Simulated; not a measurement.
## Ti8C7N (random rock-salt alloy of TiC and TiN): pressure against volume, fitted and tested on a withheld row

System: Ti8C7N (random rock-salt alloy of TiC and TiN), 32 Ti, 28 C and 4 N in the cell. Rock-salt TiC, 2 x 2 x 2 conventional cells, 4 of 32 C sites given to N at random (x = 0.125), lattice by Vegard's rule (a = 4.317 A); displaced by a Gaussian of 0.02 A. From the study “Scanning the volume in random rock-salt alloy of TiC and TiN”.

Method: Kohn-Sham DFT, PBE, PAW set soft_1, plane waves. With the ions carried along unrelaxed the modulus tends to lie above the relaxed one.

The atoms were relaxed once at the start and then carried along with the cell. A modulus read from these rows is that of clamped ions, which lies above the relaxed one where the sites aren't fixed by symmetry.

The table, with one value held back:

| volume (Å³/atom) | pressure (GPa) |
| --- | --- |
| 9.6565 | 11.78 |
| 9.9582 | 3.00 |
| 10.26 | -4.52 |
| 10.562 | -11.00 |
| 10.864 | -16.56 |
| 11.165 | -21.33 |
| 11.467 | ? |

What pressure should the row at volume = 11.467 Å³/atom hold? Fit a suitable law to the other rows.

**Law.** The bulk modulus is B = −dP/d ln V, and it changes with volume, so the pressure is fitted as a parabola in u = ln(V/10.562). In symbols, P = c0 + c1 u + c2 u², with pressure in GPa.

**Fit.** Least squares on 6 rows gives c0 = -11.0316, c1 = -211.298 and c2 = 477.303.

| volume (Å³/atom) | u | computed | fit | computed − fit |
| --- | --- | --- | --- | --- |
| 9.6565 | -0.089631 | 11.78 | 11.742 | 0.038 |
| 9.9582 | -0.058866 | 3.00 | 3.061 | -0.061 |
| 10.26 | -0.02901 | -4.52 | -4.500 | -0.020 |
| 10.562 | 0 | -11.00 | -11.032 | 0.032 |
| 10.864 | 0.028192 | -16.56 | -16.609 | 0.049 |
| 11.165 | 0.055521 | -21.33 | -21.292 | -0.038 |

At V = 10.562, where u = 0, the slope gives B = −dP/d ln V = 211 GPa. The fit crosses zero pressure at u = -0.0472, V = 10.08 Å³/atom.

**Prediction.** At volume = 11.467 Å³/atom, u = 0.082211, so the law predicts -25.177 GPa. The computed value is -25.43 GPa, 0.253 below the prediction (1.0 % of it). The row lies beyond the fitted rows, so this is an extrapolation. The miss is 6.1 times the rms residual of the fit, 0.042.

Measured cost of this study's runs, whether or not they are used above (single point, PBE, Ti8C7N, 64 atoms, k-mesh 2×2×2, cutoff 420 eV): 7 runs, 48 to 60 s each, on 4 threads of Arm Neoverse V1, shared host.

[Hosts, paths, dates, database ids (printed as entryN), source tags and the programs' standing remarks are cut or masked in the printed files.]

[Scripts of this kind were picked in part by their result: those with far moves, changed bonds, near-zero gaps or large misses at database cells are mostly left out.]
